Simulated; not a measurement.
# SiC/Be2C/HfN: a contact from a semiconductor to a metal, part 2 of 5

Is SiC/Be2C/HfN a contact for electrons or for holes? The semiconductor is SiC zinc blende(111), undoped, with its far face capped by hydrogen, and the metal is HfN rock salt(111), with Be2C fluorite(111) between them (whole trilayers). After relaxation the nearest pair at the metal is N–Be at 1.65 Å, along the normal. The common net has a side of 3.097 Å, which strains the semiconductor by +0.0 %, the layer between by +1.1 % and the metal by -3.3 %, against typed lattice constants near PBE's. The first steps treat the bulk crystals alone.

PBE DFT, plane waves, PAW files (the session's first sound run).

So far. Step 2 (Layer spacing of the electrode, electrode SiC zinc …): Little changed from the start: no atom moved by 0.005 Å and no cell edge by 0.1 %.

## Step 3: The strained electrode, electrode HfN rock salt(111)

System of this step: HfN. Symmetry: R-3m, No. 166, trigonal system. The conventional cell has a = 3.097 Å, b = 3.097 Å, c = 8.028 Å, α = 90.00°, β = 90.00°, γ = 120.00°. Hf has 6 N at 2.23 Å nearest. Nearest to N lie 6 Hf at 2.23 Å. Farther neighbours and most contacts between anions are not listed.

The electrode is held to the junction's net and relaxed along the normal; its spacing is used for the ideal lead layers.

input.yaml

```yaml
crystal:
  lattice:
    - [3.097, 0.0, 0.0]
    - [-1.5485, 2.6820806755, 0.0]
    - [0.0, 0.0, 8.0282744557]
  atoms:
    - { symbol: Hf, position: [0.0, 0.0, 0.0] }
    - { symbol: "N", position: [0.3333333333, 0.6666666667, 0.1666666667] }
    - { symbol: Hf, position: [0.6666666667, 0.3333333333, 0.3333333333] }
    - { symbol: "N", position: [0.0, 0.0, 0.5] }
    - { symbol: Hf, position: [0.3333333333, 0.6666666667, 0.6666666667] }
    - { symbol: "N", position: [0.6666666667, 0.3333333333, 0.8333333333] }
kpoints:
  mp_grid: { grid: [12, 12, 4] }
scf:
  occupations: { method: fermi_dirac, width: 0.1 }
  max_iter: 150
hamiltonian:
  xc: pbe
relax:
  f_tol: 0.01
  max_steps: 40
  cell: { fix: [a, b, angles] }
```

Run with:

```sh
> dft run input.yaml --threads 4 --pin off --max-ram 10240MiB --backend cpu --events-out ev --progress --plain --runs-dir out
```

Numbers of over 12 decimals in the logs are rounded to 6 here.

Output:

```text
[...]
Crystal: 6 atoms, lattice volume = 66.686 Å³
Basis set: ecut = 420 eV, 1299 PW (Γ), exchange–correlation on 48×48×108 points (8 copies of the dense FFT grid, shifted against one another)
Bands: 56, of which v1, the nominal top of the filled ones, is band 47 counted from 1 (46 counted from 0)
Symmetry: 36 space group operations
[...]
k-points: 69 of 576
[...]
SCF iter   1: F=—  HF=-48325.797666 eV  |F-HF|=—  |Δ(HF+E_count)|=         —  Δρ=5.16e-3  dr2=2.01e-2  ethr=1.77e-3  ⟨swp⟩=5.1  Hψ=11733  notcnv=0  defer=5
[...]
SCF iter   7: F=-48325.792300 eV  HF=-48325.792300 eV  |F-HF|=5.92e-9  |Δ(HF+E_count)|=   2.79e-8  Δρ=3.99e-6  dr2=1.21e-8  ethr=1.08e-10  ⟨swp⟩=5.1  Hψ=15595  notcnv=0
SCF 1 converged in 7 iterations: F = -48325.792300 eV  dr2 = 1.21e-8
[...]
relax step   1: F+E_penalty+E_count = -48325.79229958 eV  Δ(F+E_penalty+E_count) = +0.000e0 eV  max|allowed force component| = 2.977e-27 eV/Å  Δτ_max = 0.0000 Å  P = +16.844 GPa  Ω = 66.686 Å³  fix = [a, b, alpha, beta, gamma]  reactions: a +21.735, b +21.735 GPa  (7 SCF iters, dr2 threshold 1.00e-7 eV, accepted)
Crystal: 6 atoms, lattice volume = 68.250 Å³
Basis set: ecut = 420 eV, 1359 PW (Γ), exchange–correlation on 48×48×108 points (8 copies of the dense FFT grid, shifted against one another)
[...]
SCF iter   7: F=-48325.799801 eV  HF=-48325.799801 eV  |F-HF|=5.33e-8  |Δ(HF+E_count)|=   3.40e-7  Δρ=1.02e-5  dr2=5.78e-8  ethr=6.45e-10  ⟨swp⟩=4.6  Hψ=14280  notcnv=0
SCF 2 converged in 7 iterations: F = -48325.799801 eV  dr2 = 5.78e-8
relax step   2: F+E_penalty+E_count = -48325.79980139 eV  Δ(F+E_penalty+E_count) = -7.502e-3 eV  max|allowed force component| = 5.684e-27 eV/Å  Δτ_max = 0.0000 Å  P = +9.545 GPa  Ω = 68.250 Å³  energy of the carried Pulay correction = -5.210e-3 eV  fix = [a, b, alpha, beta, gamma]  reactions: a +16.473, b +16.473 GPa  (7 SCF iters, dr2 threshold 6.00e-7 eV, accepted)
Crystal: 6 atoms, lattice volume = 67.657 Å³
Basis set: ecut = 420 eV, 1335 PW (Γ), exchange–correlation on 48×48×108 points (8 copies of the dense FFT grid, shifted against one another)
[...]
SCF iter   6: F=-48325.809966 eV  HF=-48325.809966 eV  |F-HF|=1.20e-7  |Δ(HF+E_count)|=   5.09e-7  Δρ=1.18e-5  dr2=8.18e-8  ethr=6.45e-10  ⟨swp⟩=4.5  Hψ=14143  notcnv=0
SCF 3 converged in 6 iterations: F = -48325.809966 eV  dr2 = 8.18e-8
relax step   3: F+E_penalty+E_count = -48325.80996604 eV  Δ(F+E_penalty+E_count) = -1.016e-2 eV  max|allowed force component| = 1.907e-27 eV/Å  Δτ_max = 0.0000 Å  P = +12.201 GPa  Ω = 67.657 Å³  energy of the carried Pulay correction = -3.250e-3 eV  fix = [a, b, alpha, beta, gamma]  reactions: a +18.355, b +18.355 GPa  (6 SCF iters, dr2 threshold 6.00e-7 eV, accepted)
[...]
relax step   4: F+E_penalty+E_count = -48325.81001915 eV  Δ(F+E_penalty+E_count) = -5.311e-5 eV  max|allowed force component| = 2.464e-27 eV/Å  Δτ_max = 0.0000 Å  P = +12.268 GPa  Ω = 67.643 Å³  energy of the carried Pulay correction = -3.202e-3 eV  fix = [a, b, alpha, beta, gamma]  reactions: a +18.403, b +18.403 GPa  (4 SCF iters, dr2 threshold 2.80e-8 eV, accepted)
[...]
relax step   5: F+E_penalty+E_count = -48325.81375346 eV  Δ(F+E_penalty+E_count) = -3.734e-3 eV  max|allowed force component| = 2.622e-28 eV/Å  Δτ_max = 0.0000 Å  P = +12.330 GPa  Ω = 67.643 Å³  fix = [a, b, alpha, beta, gamma]  reactions: a +18.434, b +18.434 GPa  stress off target by 1.21e-1 GPa on what of the cell is left free  SCF on the basis re-selected at this cell (its energy is not comparable with the rows above)  (7 SCF iters)
[...]
relax step   6: F+E_penalty+E_count = -48325.81370677 eV  Δ(F+E_penalty+E_count) = +4.670e-5 eV  max|allowed force component| = 1.888e-28 eV/Å  Δτ_max = 0.0000 Å  P = +12.254 GPa  Ω = 67.660 Å³  energy of the carried Pulay correction = -5.307e-5 eV  fix = [a, b, alpha, beta, gamma]  reactions: a +18.380, b +18.380 GPa  (4 SCF iters, dr2 threshold 3.66e-8 eV, accepted)
[...]
SCF iter   4: F=-48325.813769 eV  HF=-48325.813769 eV  |F-HF|=7.28e-12  |Δ(HF+E_count)|=  7.28e-12  Δρ=2.70e-7  dr2=5.01e-11  ethr=1.00e-12  ⟨swp⟩=4.4  Hψ=18769  notcnv=0
SCF 7 converged in 4 iterations: F = -48325.813769 eV  dr2 = 5.01e-11
relax step   7: F+E_penalty+E_count = -48325.81376941 eV  Δ(F+E_penalty+E_count) = -6.264e-5 eV  max|allowed force component| = 8.631e-29 eV/Å  Δτ_max = 0.0000 Å  P = +12.254 GPa  Ω = 67.660 Å³  fix = [a, b, alpha, beta, gamma]  reactions: a +18.380, b +18.380 GPa  stress off target by 3.09e-3 GPa on what of the cell is left free  SCF on the basis re-selected at this cell (its energy is not comparable with the rows above)  (4 SCF iters)
[...]
SCF converged after 4 iterations
Free energy (F): -48325.813769 eV
[...]
Internal energy: -48325.761831 eV  (E = F + TS)
E sigma→0 (E₀):  -48325.787800 eV
Entropy (-TS):   -0.051939 eV (-8.656 meV/atom)
Fermi energy:    24.371793 eV
[...]
--- Stress (GPa, compression-positive) ---
       18.379762      -0.000000       0.000000
       -0.000000      18.379762      -0.000000
        0.000000      -0.000000       0.003092
  P = ⅓ Tr σ = 12.2542 GPa (122.542 kbar)
--- Relaxed structure (5 steps of the walk, 5 accepted, 2 SCFs on fresh bases) ---
[...]
cell:  # Å, volume = 67.6596 Å³
    - [3.097000, 0, 0]
    - [-1.548500, 2.682081, 0]
    - [0, 0, 8.145470]
  atoms:
    - { symbol: Hf, position: [0, 0, 0] }
    - { symbol: N, position: [0.333333, 0.666667, 0.166667] }
    - { symbol: Hf, position: [0.666667, 0.333333, 0.333333] }
    - { symbol: N, position: [0, 0, 0.5] }
    - { symbol: Hf, position: [0.333333, 0.666667, 0.666667] }
    - { symbol: N, position: [0.666667, 0.333333, 0.833333] }
```

The job ended after 23 s (4 threads of Arm Neoverse V1, shared host; peak memory 0.55 GiB).

This run has no spin polarisation although its electron count is odd.

Step by step:

```csv
step,energy less that of the first step (eV),largest force component (eV/Å),pressure (GPa),volume (Å³)
1,0.0000,0.0000,16.84,66.69
2,-0.0075,0.0000,9.55,68.25
3,-0.0177,0.0000,12.20,67.66
4,-0.0177,0.0000,12.27,67.64
5*,-0.0215,0.0000,12.33,67.64
6,-0.0214,0.0000,12.25,67.66
7*,-0.0215,0.0000,12.25,67.66
```

Relaxation steps marked * repeat the geometry before them on a plane-wave basis chosen anew for their cell, so energy and pressure can jump there.

Forces are held to the 36 operations that the run works with; a distortion that breaks them can't arise in this run.

```csv
"conventional cell, symmetrised",before,after,change
a (Å),3.097,3.097,-0.0 %
b (Å),3.097,3.097,-0.0 %
c (Å),8.028,8.145,+1.5 %
volume (Å³/atom),11.11,11.28,+1.5 %
```

Final coordinates:

```xyz
6
Lattice="3.0970 0.0000 0.0000 -1.5485 2.6821 0.0000 0.0000 0.0000 8.1455" Properties=species:S:1:pos:R:3 pbc="T T T"
Hf    0.0000    0.0000    0.0000
N     0.0000    1.7881    1.3576
Hf    1.5485    0.8940    2.7152
N     0.0000    0.0000    4.0727
Hf    0.0000    1.7881    5.4303
N     1.5485    0.8940    6.7879
```

Numbers from this step:

```
free energy  : -48325.8138 eV
Fermi energy : 24.37 eV
pressure     : 12.25 GPa
```

## Step 4: Relaxing the interfaces

System of this step: SiC/Be2C/HfN. The cell holds 21 atoms: 6 C, 3 Si, 6 Be, 3 N, 2 Hf and 1 H. Cell: a = 3.097 Å, b = 3.097 Å, c = 36.101 Å, α = 90.0°, β = 90.0°, γ = 120.0°. Vacuum lies along c.

The bonds at the contact set its dipole, and with it the barrier heights, so the interface is relaxed first in a short slab. The dipole correction removes the field between the unlike outer faces.

input.yaml

```yaml
crystal:
  lattice:
    - [3.097, 0.0, 0.0]
    - [-1.5485, 2.6820806755, 0.0]
    - [0.0, 0.0, 36.100589911]
  atoms:
    - { symbol: C, position: [0.0, 0.0, 0.221603027] }
    - { symbol: Si, position: [0.33333333, 0.66666667, 0.2391156713] }
    - { symbol: C, position: [0.33333333, 0.66666667, 0.2916536043] }
    - { symbol: Si, position: [0.66666667, 0.33333333, 0.3091662487] }
    - { symbol: C, position: [0.66666667, 0.33333333, 0.3617041817] }
    - { symbol: Si, position: [0.0, 0.0, 0.3792168261] }
    - { symbol: Be, position: [0.33333333, 0.66666667, 0.4107668598] }
    - { symbol: C, position: [0.66666667, 0.33333333, 0.4279396567] }
    - { symbol: Be, position: [0.0, 0.0, 0.4451124536] }
    - { symbol: Be, position: [0.66666667, 0.33333333, 0.4794580474] }
    - { symbol: C, position: [0.0, 0.0, 0.4966308443] }
    - { symbol: Be, position: [0.33333333, 0.66666667, 0.5138036412] }
    - { symbol: Be, position: [0.0, 0.0, 0.548149235] }
    - { symbol: C, position: [0.33333333, 0.66666667, 0.5653220319] }
    - { symbol: Be, position: [0.66666667, 0.33333333, 0.5824948288] }
    - { symbol: "N", position: [0.66666667, 0.33333333, 0.6301394796] }
    - { symbol: Hf, position: [0.0, 0.0, 0.667203853] }
    - { symbol: "N", position: [0.33333333, 0.66666667, 0.7042682263] }
    - { symbol: Hf, position: [0.66666667, 0.33333333, 0.7413325997] }
    - { symbol: "N", position: [0.0, 0.0, 0.778396973] }
    - { symbol: H, position: [0.0, 0.0, 0.1911326108] }
kpoints:
  mp_grid: { grid: [8, 8, 1] }
scf:
  occupations: { method: fermi_dirac, width: 0.1 }
  max_iter: 150
hamiltonian:
  xc: pbe
efield:
  axis: 3
  dipole_correction: true
relax:
  f_tol: 0.04
  max_steps: 60
output:
  forces: true
```

Output:

```text
[...]
Crystal: 21 atoms, lattice volume = 299.866 Å³
Basis set: ecut = 420 eV, 5821 PW (Γ), exchange–correlation on 48×48×486 points (8 copies of the dense FFT grid, shifted against one another)
Bands: 79, of which v1, the nominal top of the filled ones, is band 58 counted from 1 (57 counted from 0)
Symmetry: 6 space group operations
[...]
k-points: 10 of 64 (time reversal used)
[...]
SCF iter   1: F=—  HF=-36582.360081 eV  |F-HF|=—  |Δ(HF+E_count)|=         —  Δρ=1.95e-2  dr2=4.59e1  ethr=1.77e-3  p=-0.215 e·Å  D=-1.30e-1 V/Å  ΔV_dip=4.69 eV  dr2_dipole=2.70e1  V_vac-E_F(+/−)=7.43/2.76 eV  ⟨swp⟩=10.7  Hψ=4639  notcnv=0  defer=46
efield: sawtooth ramp at fractional position 0.9348 (placed from the atoms, in the widest stretch of the axis that holds none; the zero of the levels goes with the place), width 0.1000; the density the first Hamiltonian is built on has a dipole p = -0.215 e·Å; the dipole correction subtracts the counter field D = -1.30e-1 V/Å, which shifts the + side's vacuum level by +4.69 eV against the − side's; the planar-averaged density in the ramp window peaks in size at 1.9e-4 e/Å³
[...]
SCF iter   2: F=—  HF=-36585.057580 eV  |F-HF|=—  |Δ(HF+E_count)|=    2.70e0  Δρ=7.19e-2  dr2=3.73e2  ethr=1.77e-3  p=-0.228 e·Å  D=-1.38e-1 V/Å  ΔV_dip=4.97 eV  dr2_dipole=2.30e2  V_vac-E_F(+/−)=9.16/4.19 eV  ⟨swp⟩=4.2  Hψ=1677  notcnv=0  defer=100  recentre
[...]
SCF iter  11: F=-36581.542283 eV  HF=-36581.542285 eV  |F-HF|=2.23e-6  |Δ(HF+E_count)|=   6.13e-7  Δρ=1.46e-5  dr2=2.65e-6  ethr=3.45e-8  p=-0.224 e·Å  D=-1.35e-1 V/Å  ΔV_dip=4.88 eV  dr2_dipole=2.37e-8  V_vac-E_F(+/−)=8.19/3.32 eV  ⟨swp⟩=3.0  Hψ=2513  notcnv=0
SCF 1 converged in 11 iterations: F = -36581.542283 eV  dr2 = 2.65e-6
[...]
relax step   1: F+E_penalty+E_count = -36581.54228288 eV  Δ(F+E_penalty+E_count) = +0.000e0 eV  max|allowed force component| = 6.229e0 eV/Å  Δτ_max = 0.0000 Å  (11 SCF iters, dr2 threshold 4.00e-5 eV, accepted)
[...]
SCF iter   1: F=—  HF=-36585.996720 eV  |F-HF|=—  |Δ(HF+E_count)|=         —  Δρ=2.91e-2  dr2=1.38e1  ethr=3.10e-3  p=-0.224 e·Å  D=-1.35e-1 V/Å  ΔV_dip=4.88 eV  dr2_dipole=6.71e0  V_vac-E_F(+/−)=8.50/3.63 eV  ⟨swp⟩=6.0  Hψ=2988  notcnv=0  defer=60
efield: sawtooth ramp at fractional position 0.9348 (handed on by an earlier solve), width 0.1000; the density the first Hamiltonian is built on has a dipole p = -0.224 e·Å; the dipole correction subtracts the counter field D = -1.35e-1 V/Å, which shifts the + side's vacuum level by +4.88 eV against the − side's; the planar-averaged density in the ramp window peaks in size at 1.0e-6 e/Å³
[...]
SCF iter   2: F=—  HF=-36623.324354 eV  |F-HF|=—  |Δ(HF+E_count)|=    3.73e1  Δρ=1.39e-1  dr2=2.19e3  ethr=3.10e-3  p=-0.645 e·Å  D=-3.89e-1 V/Å  ΔV_dip=14.04 eV  dr2_dipole=2.07e3  V_vac-E_F(+/−)=13.54/-0.50 eV  ⟨swp⟩=4.3  Hψ=1848  notcnv=1  defer=116  recentre
[...]
SCF iter  14: F=-36585.052641 eV  HF=-36585.052698 eV  |F-HF|=5.64e-5  |Δ(HF+E_count)|=   1.81e-7  Δρ=3.10e-5  dr2=3.81e-5  ethr=8.62e-8  p=-0.227 e·Å  D=-1.37e-1 V/Å  ΔV_dip=4.94 eV  dr2_dipole=1.99e-5  V_vac-E_F(+/−)=8.07/3.13 eV  ⟨swp⟩=3.7  Hψ=2666  notcnv=0
SCF 2 converged in 14 iterations: F = -36585.052641 eV  dr2 = 3.81e-5
relax step   2: F+E_penalty+E_count = -36585.05264144 eV  Δ(F+E_penalty+E_count) = -3.510e0 eV  max|allowed force component| = 3.382e0 eV/Å  Δτ_max = 0.1943 Å  (14 SCF iters, dr2 threshold 1.00e-4 eV, accepted)
[...]
SCF iter   8: F=-36586.298135 eV  HF=-36586.298169 eV  |F-HF|=3.41e-5  |Δ(HF+E_count)|=   4.15e-6  Δρ=4.44e-5  dr2=3.82e-5  ethr=8.62e-8  p=-0.214 e·Å  D=-1.29e-1 V/Å  ΔV_dip=4.66 eV  dr2_dipole=3.57e-7  V_vac-E_F(+/−)=7.87/3.21 eV  ⟨swp⟩=3.2  Hψ=3070  notcnv=0
SCF 3 converged in 8 iterations: F = -36586.298135 eV  dr2 = 3.82e-5
relax step   3: F+E_penalty+E_count = -36586.29813466 eV  Δ(F+E_penalty+E_count) = -1.245e0 eV  max|allowed force component| = 1.623e0 eV/Å  Δτ_max = 0.1946 Å  (8 SCF iters, dr2 threshold 1.00e-4 eV, accepted)
[...]
relax step   4: F+E_penalty+E_count = -36586.80975833 eV  Δ(F+E_penalty+E_count) = -5.116e-1 eV  max|allowed force component| = 7.275e-1 eV/Å  Δτ_max = 0.1972 Å  (8 SCF iters, dr2 threshold 1.00e-4 eV, accepted)
[...]
relax step   5: F+E_penalty+E_count = -36587.03020323 eV  Δ(F+E_penalty+E_count) = -2.204e-1 eV  max|allowed force component| = 2.429e-1 eV/Å  Δτ_max = 0.2000 Å  (7 SCF iters, dr2 threshold 1.00e-4 eV, accepted)
[...]
relax step   6: F+E_penalty+E_count = -36587.11444022 eV  Δ(F+E_penalty+E_count) = -8.424e-2 eV  max|allowed force component| = 1.955e-1 eV/Å  Δτ_max = 0.2000 Å  (9 SCF iters, dr2 threshold 6.58e-6 eV, accepted)
[...]
relax step   7: F+E_penalty+E_count = -36587.12069786 eV  Δ(F+E_penalty+E_count) = -6.258e-3 eV  max|allowed force component| = 1.248e-1 eV/Å  Δτ_max = 0.0539 Å  (8 SCF iters, dr2 threshold 4.26e-6 eV, accepted)
[...]
relax step   8: F+E_penalty+E_count = -36587.12177305 eV  Δ(F+E_penalty+E_count) = -1.075e-3 eV  max|allowed force component| = 2.891e-2 eV/Å  Δτ_max = 0.0109 Å  (7 SCF iters, dr2 threshold 6.35e-6 eV, accepted)
[...]
SCF iter   3: F=-36587.121774 eV  HF=-36587.121774 eV  |F-HF|=6.68e-8  |Δ(HF+E_count)|=   3.39e-8  Δρ=3.51e-6  dr2=8.66e-8  ethr=8.62e-11  p=-0.221 e·Å  D=-1.34e-1 V/Å  ΔV_dip=4.82 eV  dr2_dipole=1.47e-8  V_vac-E_F(+/−)=7.92/3.10 eV  ⟨swp⟩=6.0  Hψ=3092  notcnv=0
SCF 9 converged in 3 iterations: F = -36587.121774 eV  dr2 = 8.66e-8
relax step   9: F+E_penalty+E_count = -36587.12177371 eV  Δ(F+E_penalty+E_count) = -6.568e-7 eV  max|allowed force component| = 2.875e-2 eV/Å  Δτ_max = 0.0000 Å  (3 SCF iters, accepted)
SCF converged after 3 iterations
Free energy (F): -36587.121774 eV
[...]
Internal energy: -36586.943062 eV  (E = F + TS)
E sigma→0 (E₀):  -36587.032418 eV
Entropy (-TS):   -0.178712 eV (-8.510 meV/atom)
Fermi energy:    5.196133 eV
Dipole field:    D = -0.133744 V/Å  (p = -0.221637 e·Å, saw-weighted, corrected)
Work function:   Φ+ = 7.9252 eV   Φ− = 3.0969 eV
Levels:          The Fermi level and band energies are counted from a zero that moves with the ramp; work functions are not
[...]
--- Forces (eV/Å), atoms counted from 1 ---
  atom   1  C     -0.00000000    -0.00000000     0.00176797
  atom   2  Si    -0.00000000     0.00000000    -0.00250540
  atom   3  C      0.00000000    -0.00000000     0.00807578
  atom   4  Si     0.00000000     0.00000000    -0.00777195
  atom   5  C      0.00000000    -0.00000000     0.00389743
  atom   6  Si     0.00000000     0.00000000    -0.00825703
  atom   7  Be     0.00000000    -0.00000000    -0.01500516
  atom   8  C     -0.00000000     0.00000000     0.02876419
  atom   9  Be     0.00000000     0.00000000     0.00475232
  atom  10  Be     0.00000000    -0.00000000    -0.02154794
  atom  11  C     -0.00000000    -0.00000000     0.01373068
  atom  12  Be     0.00000000     0.00000000    -0.01081009
  atom  13  Be     0.00000000    -0.00000000     0.00128864
  atom  14  C      0.00000000    -0.00000000     0.00034063
  atom  15  Be    -0.00000000     0.00000000    -0.00060624
  atom  16  N      0.00000000     0.00000000     0.01292310
  atom  17  Hf     0.00000000     0.00000000    -0.01409134
  atom  18  N      0.00000000    -0.00000000     0.00697193
  atom  19  Hf     0.00000000    -0.00000000    -0.00219383
  atom  20  N      0.00000000    -0.00000000     0.00106786
  atom  21  H      0.00000000     0.00000000    -0.00052491
  max |Σ_I F_I| component: 2.67e-4 eV/Å
--- Relaxed structure (9 steps of the walk, 9 accepted, 0 SCFs on fresh bases) ---
  F+E_penalty+E_count = -36587.12177371 eV   max|allowed force component| = 2.875e-2 eV/Å
  atoms:
    - { symbol: C, position: [-6.985149020983374e-18, -3.1720657842740236e-17, 0.199464] }
    - { symbol: Si, position: [0.333333, 0.666667, 0.215980] }
    - { symbol: C, position: [0.333333, 0.666667, 0.268530] }
    - { symbol: Si, position: [0.666667, 0.333333, 0.286056] }
    - { symbol: C, position: [0.666667, 0.333333, 0.338824] }
    - { symbol: Si, position: [-8.489490465978355e-18, -3.1720657842740236e-17, 0.356071] }
    - { symbol: Be, position: [0.333333, 0.666667, 0.421916] }
    - { symbol: C, position: [0.666667, 0.333333, 0.437075] }
    - { symbol: Be, position: [3.940031739344476e-17, -3.172065784274024e-17, 0.454014] }
    - { symbol: Be, position: [0.666667, 0.333333, 0.491198] }
    - { symbol: C, position: [4.048798326205405e-17, -3.172065784274026e-17, 0.506260] }
    - { symbol: Be, position: [0.333333, 0.666667, 0.525780] }
    - { symbol: Be, position: [4.8155689971947024e-17, -3.172065784274024e-17, 0.562910] }
    - { symbol: C, position: [0.333333, 0.666667, 0.575630] }
    - { symbol: Be, position: [0.666667, 0.333333, 0.600305] }
    - { symbol: N, position: [0.666667, 0.333333, 0.646038] }
    - { symbol: Hf, position: [3.935584309126889e-17, -3.172065784273362e-17, 0.676076] }
    - { symbol: N, position: [0.333333, 0.666667, 0.713725] }
    - { symbol: Hf, position: [0.666667, 0.333333, 0.757249] }
    - { symbol: N, position: [3.2492009234690334e-17, -3.172065784273697e-17, 0.782676] }
    - { symbol: H, position: [-7.22824926133269e-18, -3.1720657842740236e-17, 0.168831] }
```

It took 61 s on 4 threads; peak memory 0.91 GiB.

Step by step:

```csv
step,energy less that of the first step (eV),largest force component (eV/Å)
1,0.0000,6.2292
2,-3.5104,3.3815
3,-4.7559,1.6234
4,-5.2675,0.7275
5,-5.4879,0.2429
6,-5.5722,0.1955
7,-5.5784,0.1248
8,-5.5795,0.0289
9,-5.5795,0.0288
```

Forces are held to the 6 operations that the run works with; a distortion that breaks them can't arise in this run.

The atoms that moved most (Å):

```csv
atom,dx,dy,dz,length
Si6,0.000,0.000,-0.836,0.836
Si2,0.000,0.000,-0.835,0.835
C3,0.000,0.000,-0.835,0.835
Si4,0.000,0.000,-0.834,0.834
C5,0.000,0.000,-0.826,0.826
H21,0.000,0.000,-0.805,0.805
C1,0.000,0.000,-0.799,0.799
Be15,0.000,0.000,0.643,0.643
```

Numbers from this step:

- free energy: -36587.1218 eV
- Fermi energy: 5.196 eV
- work function, upper face: 7.925 eV
- work function, lower face: 3.097 eV
- dipole moment: -0.2216 e·Å
- dipole field: -0.1337 V/Å

The largest force component on a free atom ends at 0.029 eV/Å. The work functions of the outer faces are 3.10 and 7.93 eV.

(Continued in part 3 of 5.)

[Logs are printed without paths, hosts, clocks, repeated set-up lines and the standing remarks that a program may print on its own settings, such as how far it seeks lower states.]

[Hosts, paths, dates, database ids (printed as entryN), source tags and the programs' standing remarks are cut or masked in the printed files.]
